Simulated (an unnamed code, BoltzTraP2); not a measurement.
# Carriers in NaLiH2 (invented, CuAu-ordered zincblende type)

Wanted: the gap, valleys, effective masses and constant-relaxation-time transport of NaLiH2 (invented, CuAu-ordered zincblende type).

Calculated with the unnamed code; DFT PBE, scalar-relativistic, plane waves, PAW.

### Step 1. The structure

Symmetry: P-4m2, No. 115, tetragonal system. The conventional cell has a = 3.515 Å, b = 3.515 Å, c = 4.971 Å, α = 90.00°, β = 90.00°, γ = 90.00°. Nearest to Li lie 4 H at 2.15 Å. Nearest to Na lie 4 H at 2.15 Å. Nearest to H lie 2 Li at 2.15 Å and 2 Na at 2.15 Å. Farther neighbours are not listed.

### Step 2. A first look on a coarse mesh

A cheap first run: it tells metal from semiconductor and sets the mesh and the occupations of what follows.

File input.yaml:

```yaml
crystal:
  lattice:
    - [3.51518, 0.0, 0.0]
    - [0.0, 3.51518, 0.0]
    - [0.0, 0.0, 4.97122]
  atoms:
    - { symbol: Li, position: [0.0, 0.0, 0.0] }
    - { symbol: Na, position: [0.5, 0.5, 0.5] }
    - { symbol: H, position: [0.0, 0.5, 0.25] }
    - { symbol: H, position: [0.5, 0.0, 0.75] }
kpoints:
  mp_grid: { grid: [6, 6, 4] }
hamiltonian:
  xc: pbe
scf:
  occupations: { method: gaussian, width: 0.1 }
output:
  forces: true
  stress: true
  eigenvalues: true
```

Launch:

```console
> dft run input.yaml --threads 2 --pin off --max-ram 5120MiB --backend cpu --events-out ev --progress --plain --runs-dir out
```

Numbers of over 12 decimals in the logs are rounded to 6 here.

What it wrote:

```text
Engine: dft, aarch64-unknown-linux-gnu
Pseudopotentials: kind: paw
Pseudopotential: Li, paw, valence charge 3, recommended cutoff 420 eV (normal), Li.paw
Pseudopotential: Na, paw, valence charge 9, recommended cutoff 420 eV (normal), Na.paw
Pseudopotential: H, paw, valence charge 1, recommended cutoff 420 eV (normal), H.paw
Functional definition: PBE
  parameter kappa = 0.804
  parameter beta = 0.066725
  exchange = pbe_x(kappa = kappa, mu = beta*pi^2/3)
  correlation = pbe_c(beta = beta)
Crystal: 4 atoms, lattice volume = 61.427 Å³
Basis set: ecut = 420 eV, 1229 PW (Γ), exchange–correlation on 48×48×72 points (8 copies of the dense FFT grid, shifted against one another)
Bands: 11, of which v1, the nominal top of the filled ones, is band 7 counted from 1 (6 counted from 0)
Symmetry: 8 space group operations
Space group: P-4m2 (ITA 115), of the structure as read, at distance tolerance 3.9e-5 Å
k-points: 30 of 144 (time reversal used)
Non-local potential: Li, projectors of the file, l = 0: 3, l = 1: 2, l = 2: 1
Non-local potential: Na, projectors of the file, l = 0: 3, l = 1: 2, l = 2: 1
Non-local potential: H, projectors of the file, l = 0: 2, l = 1: 1
PAW form: soft (Blöchl's): semilocal exchange-correlation on the pseudo side does not see the compensation charge
PAW one-centre angular grid: Li, 110 points (default); XC on 64 Gauss nodes
PAW one-centre angular grid: Na, 110 points (default); XC on 64 Gauss nodes
PAW one-centre angular grid: H, 110 points (default); XC on 64 Gauss nodes
Initial density: superposition of atomic densities (neutral atoms: chi_scale 0, normalization atom), corrected by the library's trained network
Initial wavefunctions: pseudopotential atomic-orbital guess
Functional: x = pbe(κ = 0.804, μ = 0.219515), c = pbe(β = 0.066725)
SCF iter   1: F=—  HF=-1723.595496 eV  |F-HF|=—  |Δ(HF+E_count)|=         —  Δρ=6.42e-4  dr2=2.75e-4  ethr=1.77e-3  ⟨swp⟩=4.2  Hψ=1740  notcnv=0
preconditioner: auto → none  [insulator: Δε(μ)=3.668 eV  Ē_g=7.892 eV  σ=0.100 eV  W_gap=1.00  n_scr=6 (ndim 8)  ℏωp=9.5 eV  f_vac=0.005  D(μ)=0.00/eV (n_scr^D=0)  ε∞_Penn≈2.4]
SCF iter   2: F=—  HF=-1723.595457 eV  |F-HF|=—  |Δ(HF+E_count)|=   3.90e-5  Δρ=3.10e-4  dr2=4.67e-5  ethr=1.96e-6  ⟨swp⟩=2.0  Hψ=780  notcnv=0
SCF iter   3: F=—  HF=-1723.595532 eV  |F-HF|=—  |Δ(HF+E_count)|=   7.43e-5  Δρ=1.17e-4  dr2=5.19e-6  ethr=3.34e-7  ⟨swp⟩=2.0  Hψ=480  notcnv=0
SCF iter   4: F=—  HF=-1723.595542 eV  |F-HF|=—  |Δ(HF+E_count)|=   1.05e-5  Δρ=2.13e-5  dr2=2.07e-7  ethr=3.71e-8  ⟨swp⟩=3.0  Hψ=540  notcnv=0
iter 5 did not close the SCF: its close was put off for the readings that it lacked (scf_convergence_deferred on its scf_iter line)
SCF iter   5: F=-1723.595543 eV  HF=-1723.595543 eV  |F-HF|=7.53e-9  |Δ(HF+E_count)|=   6.93e-7  Δρ=2.86e-6  dr2=4.03e-9  ethr=1.48e-9  ⟨swp⟩=3.0  Hψ=540  notcnv=0
SCF iter   6: F=-1723.595543 eV  HF=-1723.595543 eV  |F-HF|=7.44e-11  |Δ(HF+E_count)|=   8.90e-9  Δρ=4.25e-7  dr2=1.28e-10  ethr=2.88e-11  ⟨swp⟩=1.1  Hψ=853  notcnv=0
SCF 1 converged in 6 iterations: F = -1723.595543 eV  dr2 = 1.28e-10
  greatest PAW one-centre occupation: 1.000 electrons in one spin orbital (limit 2), on the Li atom at site 0 (counted from 0), in its partial waves of l = 0
SCF converged after 6 iterations
Free energy (F): -1723.595543 eV
Harris-Foulkes:  -1723.595543 eV  (|F-HF|=7.44e-11)
Internal energy: -1723.595543 eV  (E = F + TS)
E sigma→0 (E₀):  -1723.595543 eV
Fermi energy:    0.782774 eV
--- Per-component energies (eV) ---
  E_band       = -336.808159
  E_kinetic    = 168.012194
  E_local      = -1642.537637  (includes V_loc(G=0)·N_el)
  E_nonlocal   = 84.747676
  E_hartree    = 596.500025
  E_xc         = -67.275895
  E_vxc        = -86.531589  (∫ρ·V_xc dr)
  E_paw        = -285.004878  (= ΣΔE_a)
  E_vpaw       = -53.496684  (= ΣTr[D̂ρ^β])
  E_aug_tail   = -0.002086  (compensation charges beyond the density's cutoff)
  E_ewald      = -578.034943
  E_smearing   = -0.000000  (= −TS)
  E_closure    = -0.000000  (closes the sum)
  Σ components = -1723.595543   (vs F -1723.595543, Δ=0.00e0)
--- Forces (eV/Å), atoms counted from 1 ---
  atom   1  Li     0.00000000     0.00000000     0.00000000
  atom   2  Na     0.00000000     0.00000000     0.00000000
  atom   3  H      0.00000000     0.00000000    -0.55188063
  atom   4  H     -0.00000000     0.00000000     0.55188063
  max |Σ_I F_I| component: 4.28e-18 eV/Å
--- Stress (GPa, compression-positive) ---
       -1.471410       0.000000      -0.000000
        0.000000      -1.471410       0.000000
        0.000000       0.000000      -1.508160
  P = ⅓ Tr σ = -1.4837 GPa (-14.837 kbar)
--- Band table (eV; the first three rows and the last of 30) ---
  k-point 0: bands = [... 3 lower, -22.7055, -22.7055, -3.9729, -1.1810, 4.5357, 6.8040, 8.1860, 8.1860]
  k-point 1: bands = [... 3 lower, -22.7054, -22.7054, -3.6876, -1.7874, 4.9828, 7.3676, 7.9360, 8.4101]
  k-point 2: bands = [... 3 lower, -22.7054, -22.7054, -2.9937, -2.7532, 5.8974, 6.1336, 8.7261, 8.7261]
  k-point 29: bands = [... 3 lower, -22.7418, -22.7061, -1.0491, -1.0491, 4.4288, 4.9489, 4.9489, 5.6915]
```

Wall time 0.75 s (2 threads of Arm Neoverse V2, shared host); peak memory 0.29 GiB; 1.4 s of CPU time.

A gap read on the k-mesh alone can miss the band edges.

This step gave:

| Item | Value |
| --- | --- |
| free energy | -1723.5955 eV |
| pressure | -1.484 GPa |
| energy per atom | -430.8989 eV |
| volume per atom | 15.36 Å³ |
| VBM k | -0.5, -0.5, -0.5 |
| CBM k | 0, -0.5, -0.5 |
| gap on the ground-state mesh | 3.664 eV |
| direct gap on the ground-state mesh | 4.359 eV |

Force by atom:

```tsv
atom	x (eV/Å)	y (eV/Å)	z (eV/Å)	size
Li1	0.000	0.000	0.000	0.000
Na2	0.000	0.000	0.000	0.000
H3	0.000	0.000	-0.552	0.552
H4	0.000	0.000	0.552	0.552
```

The cell starts stretched (-1.5 GPa), and the mesh shows a gap of 3.66 eV.

### Step 3. Relaxation, k-mesh 6×6×6

Band edges move by tens of meV for each per cent of volume, so cell and ions are relaxed before anything is read from the bands.

input.yaml, the sections that differ from step 2:

```yaml
kpoints:
  mp_grid: { grid: [6, 6, 6] }
scf:
  occupations: { method: gaussian, width: 0.02 }
output:
  forces: true
  stress: true
  eigenvalues: true
  write_density: true
  write_potential: true
  elf: true
  volumetric_format: npy
relax:
  adjacent_minimum: "off"
  f_tol: 0.005
  max_steps: 80
  cell: { stress_tol: 0.05 }
# crystal, hamiltonian: as in step 2
```

What it wrote:

```text
[...]
Crystal: 4 atoms, lattice volume = 61.427 Å³
Basis set: ecut = 420 eV, 1229 PW (Γ), exchange–correlation on 48×48×72 points (8 copies of the dense FFT grid, shifted against one another)
Bands: 11, of which v1, the nominal top of the filled ones, is band 7 counted from 1 (6 counted from 0)
Symmetry: 8 space group operations
[...]
k-points: 40 of 216 (time reversal used)
[...]
SCF iter   1: F=—  HF=-1723.595566 eV  |F-HF|=—  |Δ(HF+E_count)|=         —  Δρ=6.44e-4  dr2=2.75e-4  ethr=1.77e-3  ⟨swp⟩=5.2  Hψ=2399  notcnv=0
[...]
SCF iter   6: F=-1723.595589 eV  HF=-1723.595589 eV  |F-HF|=7.66e-11  |Δ(HF+E_count)|=   1.00e-8  Δρ=4.23e-7  dr2=1.29e-10  ethr=2.88e-11  ⟨swp⟩=4.5  Hψ=1991  notcnv=0
SCF 1 converged in 6 iterations: F = -1723.595589 eV  dr2 = 1.29e-10
[...]
relax step   1: F+E_penalty+E_count = -1723.59558873 eV  Δ(F+E_penalty+E_count) = +0.000e0 eV  max|allowed force component| = 5.519e-1 eV/Å  Δτ_max = 0.0000 Å  P = -1.484 GPa  Ω = 61.427 Å³  (6 SCF iters, dr2 threshold 1.00e-7 eV, accepted)
Crystal: 4 atoms, lattice volume = 59.078 Å³
Basis set: ecut = 420 eV, 1149 PW (Γ), exchange–correlation on 48×48×72 points (8 copies of the dense FFT grid, shifted against one another)
[...]
iter 1 solved again at ethr=1.09e-3 eV; its pass at ethr=3.10e-3 eV (dr2=1.52e-1 eV) is discarded
[...]
SCF iter   5: F=-1723.734537 eV  HF=-1723.734537 eV  |F-HF|=3.57e-8  |Δ(HF+E_count)|=   2.19e-8  Δρ=9.21e-6  dr2=5.95e-8  ethr=2.86e-9  ⟨swp⟩=9.8  Hψ=3728  notcnv=0
SCF 2 converged in 5 iterations: F = -1723.734537 eV  dr2 = 5.95e-8
relax step   2: F+E_penalty+E_count = -1723.73453734 eV  Δ(F+E_penalty+E_count) = -1.389e-1 eV  max|allowed force component| = 3.886e-2 eV/Å  Δτ_max = 0.1950 Å  P = -1.549 GPa  Ω = 59.078 Å³  energy of the carried Pulay correction = +8.894e-4 eV  (5 SCF iters, dr2 threshold 4.00e-7 eV, accepted)
Crystal: 4 atoms, lattice volume = 56.066 Å³
Basis set: ecut = 420 eV, 1069 PW (Γ), exchange–correlation on 48×48×72 points (8 copies of the dense FFT grid, shifted against one another)
[...]
SCF iter   5: F=-1723.757147 eV  HF=-1723.757146 eV  |F-HF|=3.53e-8  |Δ(HF+E_count)|=   1.28e-6  Δρ=5.73e-6  dr2=1.60e-8  ethr=2.86e-9  ⟨swp⟩=9.6  Hψ=3313  notcnv=0
SCF 3 converged in 5 iterations: F = -1723.757147 eV  dr2 = 1.60e-8
  Residual-converged pass: ⟨swp⟩=1.0  Hψ=600  notcnv=0  max |occ|·‖R‖ = 6.9e-9 eV (tolerance 1.0e-8 eV)  dr2=1.60e-8  dr2_onsite=7.25e-10  max |Δocc| = 0.0e0
relax step   3: F+E_penalty+E_count = -1723.75714651 eV  Δ(F+E_penalty+E_count) = -2.261e-2 eV  max|allowed force component| = 4.532e-2 eV/Å  Δτ_max = 0.0369 Å  P = -0.716 GPa  Ω = 56.066 Å³  energy of the carried Pulay correction = +2.082e-3 eV  (5 SCF iters, dr2 threshold 4.00e-7 eV, accepted)
[...]
relax step   4: F+E_penalty+E_count = -1723.76264417 eV  Δ(F+E_penalty+E_count) = -5.498e-3 eV  max|allowed force component| = 1.222e-2 eV/Å  Δτ_max = 0.0055 Å  P = +0.020 GPa  Ω = 54.126 Å³  energy of the carried Pulay correction = +2.883e-3 eV  (4 SCF iters, dr2 threshold 4.00e-7 eV, accepted)
[...]
relax step   5: F+E_penalty+E_count = -1723.76266942 eV  Δ(F+E_penalty+E_count) = -2.524e-5 eV  max|allowed force component| = 2.092e-5 eV/Å  Δτ_max = 0.0041 Å  P = -0.000 GPa  Ω = 54.203 Å³  energy of the carried Pulay correction = +2.850e-3 eV  (4 SCF iters, dr2 threshold 9.33e-9 eV, accepted)
Basis set: ecut = 420 eV, 1055 PW (Γ), exchange–correlation on 48×48×64 points (8 copies of the dense FFT grid, shifted against one another)
[...]
SCF iter   5: F=-1723.760509 eV  HF=-1723.760509 eV  |F-HF|=7.28e-11  |Δ(HF+E_count)|=   1.01e-9  Δρ=1.86e-7  dr2=5.59e-12  ethr=1.00e-12  ⟨swp⟩=5.0  Hψ=1685  notcnv=0
SCF 6 converged in 5 iterations: F = -1723.760509 eV  dr2 = 5.59e-12
relax step   6: F+E_penalty+E_count = -1723.76050866 eV  Δ(F+E_penalty+E_count) = +2.161e-3 eV  max|allowed force component| = 2.129e-5 eV/Å  Δτ_max = 0.0000 Å  P = -0.030 GPa  Ω = 54.203 Å³  stress off target by 3.82e-2 GPa  SCF on the basis re-selected at this cell (its energy is not comparable with the rows above)  (5 SCF iters)
basis re-selected at this cell: Δ(F+E_penalty+E_count) = +2.161e-3 eV, ΔP = -0.030 GPa vs the last step (what re-selecting the basis moved, of the pressure what is left beyond the Pulay correction that the steps carried, after the strain that the cell walked since its last selection, with what the two solves' SCF thresholds leave and, on support functions, any second-order correction that the steps lacked; it is no measure of the basis error at this ecutwfc). The dense FFT grid was sized anew with the basis: this SCF ran on 24×24×32 points, the steps before it on 24×24×36, so part of this shift can come from that change (see relax.cell in the input reference). [rest of the remark cut]
SCF converged after 5 iterations
Free energy (F): -1723.760509 eV
[...]
Internal energy: -1723.760509 eV  (E = F + TS)
E sigma→0 (E₀):  -1723.760509 eV
Fermi energy:    1.291324 eV
[...]
--- Forces (eV/Å), atoms counted from 1 ---
  atom   1  Li     0.00000000    -0.00000000    -0.00000000
  atom   2  Na     0.00000000    -0.00000000    -0.00000000
  atom   3  H      0.00000000     0.00000000    -0.00002129
  atom   4  H      0.00000000     0.00000000     0.00002129
  max |Σ_I F_I| component: 6.85e-17 eV/Å
--- Stress (GPa, compression-positive) ---
       -0.025405       0.000000       0.000000
        0.000000      -0.025405       0.000000
        0.000000       0.000000      -0.038181
  P = ⅓ Tr σ = -0.0297 GPa (-0.297 kbar)
--- Band table (eV; the first three rows and the last of 40) ---
  k-point 0: bands = [... 3 lower, -22.4313, -22.4162, -3.8032, -0.5943, 4.9607, 7.6381, 9.2117, 9.2117]
  k-point 1: bands = [... 3 lower, -22.4313, -22.4166, -3.6602, -0.9483, 5.1966, 8.1780, 9.3173, 9.3173]
  k-point 2: bands = [... 3 lower, -22.4312, -22.4174, -3.2451, -1.7229, 5.6665, 8.5269, 9.5754, 9.5754]
  k-point 39: bands = [... 3 lower, -22.4816, -22.4023, -0.6529, -0.6529, 5.0657, 5.8832, 5.8832, 6.4135]
--- Relaxed structure (5 steps of the walk, 5 accepted, 1 SCFs on fresh bases) ---
  F+E_penalty+E_count = -1723.76050866 eV   max|allowed force component| = 2.129e-5 eV/Å   (the final SCF, on the basis selected at the relaxed cell)
  cell:  # Å, volume = 54.2033 Å³
    - [3.373113, 0.0, 0]
    - [0, 3.373113, 0.0]
    - [0, 0.0, 4.763912]
  atoms:
    - { symbol: Li, position: [0, 0.0, 0] }
    - { symbol: Na, position: [0.5, 0.5, 0.5] }
    - { symbol: H, position: [0, 0.5, 0.205257] }
    - { symbol: H, position: [0.5, 0.0, 0.794743] }
```

The job ended after 7.1 s (2 threads; peak memory 0.34 GiB; 14 s of CPU time).

Step by step:

```tsv
step	energy less that of the first step (eV)	largest force component (eV/Å)	pressure (GPa)	volume (Å³)
1	0.0000	0.5519	-1.48	61.43
2	-0.1389	0.0389	-1.55	59.08
3	-0.1616	0.0453	-0.72	56.07
4	-0.1671	0.0122	0.02	54.13
5	-0.1671	0.0000	0.00	54.20
6*	-0.1649	0.0000	-0.03	54.20
```

Relaxation steps marked * repeat the geometry before them on a plane-wave basis chosen anew for their cell, so energy and pressure can jump there.

The run keeps the 8 symmetry operations that it works with, so distortions that break them were not tested.

```tsv
conventional cell, symmetrised	before	after	change
a (Å)	3.515	3.373	-4.0 %
b (Å)	3.515	3.373	-4.0 %
c (Å)	4.971	4.764	-4.2 %
volume (Å³/atom)	15.36	13.55	-11.8 %
```

The atoms that moved most (Å, as changes of fractional coordinates times the final cell):

```tsv
atom	dx	dy	dz	length
H4	0.000	0.000	0.213	0.213
H3	0.000	0.000	-0.213	0.213
```

Final coordinates:

```xyz
4
Lattice="3.3731 0.0000 0.0000 0.0000 3.3731 0.0000 0.0000 0.0000 4.7639" Properties=species:S:1:pos:R:3 pbc="T T T"
Li    0.0000    0.0000    0.0000
Na    1.6866    1.6866    2.3820
H     0.0000    1.6866    0.9778
H     1.6866    0.0000    3.7861
```

This step gave:

| Quantity | Value |
| --- | --- |
| free energy | -1723.7605 eV |
| pressure | -0.02966 GPa |
| energy per atom | -430.9401 eV |
| volume per atom | 13.55 Å³ |
| VBM k | 0.1667, 0.1667, 0 |
| gap on the ground-state mesh | 3.610 eV |
| direct gap on the ground-state mesh | 4.368 eV |

ELF in the ac plane at fractional y = 0.000, with atoms of Li and H within 0.2 Å of it. It is the smooth field of the valence electrons, not physical close to the nuclei.

Ten even steps from '0' (0.0) to '9' (1.0), each cell a mean:
```
99600499999940069
65102899999982015
10017999999997100
00169999999999610
00389999999999830
01379999999999731
00258999999998520
00135789999875310
00001345665431000
00000011221100000
00000000000000000
00000000000000000
00000000000000000
00000000000000000
00000000000000000
00000000000000000
54100001111000014
99600024554200069
99810158998510189
```
Columns run along a (3.4 Å), rows up along c (4.8 Å). Atoms in or near the plane, at fractional coordinates: Li at (0.00, 0.00), H at (0.50, 0.79).

Valence density in the ac plane at fractional y = 0.000, with atoms of Li and H within 0.2 Å of it. It is the smooth field of the valence electrons, not physical close to the nuclei.

Ten steps, logarithmic in the rise over the least value, from '_' (0.0 e/Å³) to '@' (8.9 e/Å³), each cell a mean:
```
@@%%**::....::::::::::::....::**%%
**++--....::::--------::::....--++
::........::--==++++==--::........
______..::::--++****++--::::..____
______....::--==++++==--::....____
______....::::--------::::....____
________....::::::::::::....______
____________............__________
__________________________________
__________________________________
__________________________________
__________________________________
__________________________________
__________________________________
__________________________________
....____________________________..
++==::________________________::==
%%%%++::____________________::++%%
@@@@##--....................--##@@
```
Columns run along a (3.4 Å), rows up along c (4.8 Å). Atoms in or near the plane, at fractional coordinates: Li at (0.00, 0.00), H at (0.50, 0.79).

Electrostatic potential energy in the ac plane at fractional y = 0.000, with atoms of Li and H within 0.2 Å of it. With pseudopotentials it is smooth inside the atoms' cores, unlike the true potential.

Values in eV, 19 rows by 14 columns, each cell a mean:
```
-30 -26 -15  -4   1   3   3   3   3   3   1  -6 -17 -28
-20 -16  -8  -1   2   2  -1  -3   0   2   2  -1  -9 -17
 -7  -5  -1   2   2  -2 -16 -23 -14   1   2   1  -1  -5
  0   1   2   3   3  -6 -26 -31 -25  -2   3   3   2   1
  3   3   3   4   3  -1 -17 -25 -14   1   3   4   3   3
  4   4   4   4   4   3   0  -3   0   3   4   4   4   4
  4   4   4   4   4   4   3   3   4   4   4   4   4   4
  4   4   4   4   4   4   4   4   4   4   4   4   4   4
  4   4   4   4   4   3   3   3   3   3   4   4   4   4
  4   4   4   4   3   3   3   3   3   3   3   4   4   4
  4   4   4   4   3   3   3   3   3   3   3   4   4   4
  4   4   4   4   3   3   3   3   3   3   3   4   4   4
  4   4   4   3   3   3   3   3   3   3   3   3   4   4
  3   3   3   3   3   3   3   3   3   3   3   3   3   3
  1   1   2   2   3   3   3   3   3   3   3   2   2   1
 -4  -3  -1   1   2   3   4   4   4   3   2   1  -1  -3
-18 -14  -7  -1   2   3   4   4   4   3   1  -2  -8 -15
-29 -25 -15  -4   1   3   4   4   4   3   0  -5 -16 -26
-31 -29 -19  -6   1   3   4   4   4   3   0  -8 -21 -30
```
Columns run along a (3.4 Å; values clipped at the 3rd and 97th percentile), rows up along c (4.8 Å). Atoms in or near the plane, at fractional coordinates: Li at (0.00, 0.00), H at (0.50, 0.79).

### Step 4. Relaxation, k-mesh 8×8×6

This relaxation starts from the cell in which the run before ended, with a plane-wave basis chosen for that cell.

input.yaml, the sections that differ from step 3:

```yaml
crystal:
  lattice:
    - [3.3731129512, 0.0, 0.0]
    - [0.0, 3.3731129512, 0.0]
    - [0.0, 0.0, 4.7639117055]
  atoms:
    - { symbol: Li, position: [0.0, 0.0, 0.0] }
    - { symbol: Na, position: [0.5, 0.5, 0.5] }
    - { symbol: H, position: [0.0, 0.5, 0.2052573455] }
    - { symbol: H, position: [0.5, 0.0, 0.7947426545] }
kpoints:
  mp_grid: { grid: [8, 8, 6] }
# hamiltonian, scf, output, relax: as in step 3
```

What it wrote:

```text
[...]
Crystal: 4 atoms, lattice volume = 54.203 Å³
Basis set: ecut = 420 eV, 1055 PW (Γ), exchange–correlation on 48×48×64 points (8 copies of the dense FFT grid, shifted against one another)
Bands: 11, of which v1, the nominal top of the filled ones, is band 7 counted from 1 (6 counted from 0)
Symmetry: 8 space group operations
[...]
k-points: 60 of 384 (time reversal used)
[...]
--- Relaxed structure (1 steps of the walk, 1 accepted, 1 SCFs on fresh bases) ---
[...]
cell:  # Å, volume = 54.2033 Å³
    - [3.3731129512, 0.0, 0.0]
    - [0.0, 3.3731129512, 0.0]
    - [0.0, 0.0, 4.7639117055]
  atoms:
    - { symbol: Li, position: [0.0, 0.0, 0.0] }
    - { symbol: Na, position: [0.500000, 0.500000, 0.5] }
    - { symbol: H, position: [0.0, 0.500000, 0.205257] }
    - { symbol: H, position: [0.500000, 0.0, 0.794743] }
[key lines of the parts left out:]
SCF converged after 4 iterations
Free energy (F): -1723.760460 eV
Fermi energy:    1.287722 eV
P = ⅓ Tr σ = -0.0290 GPa (-0.290 kbar)
```

The job ended after 2.9 s (2 threads; peak memory 0.35 GiB).

Little changed from the start: no atom moved by 0.005 Å and no cell edge by 0.1 %.

This step gave:

| Property | Result |
| --- | --- |
| pressure | -0.02904 GPa |
| VBM k | 0.25, 0.25, 0 |
| gap on the ground-state mesh | 3.618 eV |

Between step 3 and this run (k-mesh 8×8×6) the value for the gap on the ground-state mesh moves from 3.61 eV to 3.62 eV.

[end of part 1 of 3]

[Launcher and loader lines and one remark on files are left out of these logs.]

[Logs are printed without paths, hosts, clocks, repeated set-up lines and the standing remarks that a program may print on its own settings, such as how far it seeks lower states.]

[Hosts, paths, dates, database ids (printed as entryN), source tags and the programs' standing remarks are cut or masked in the printed files.]
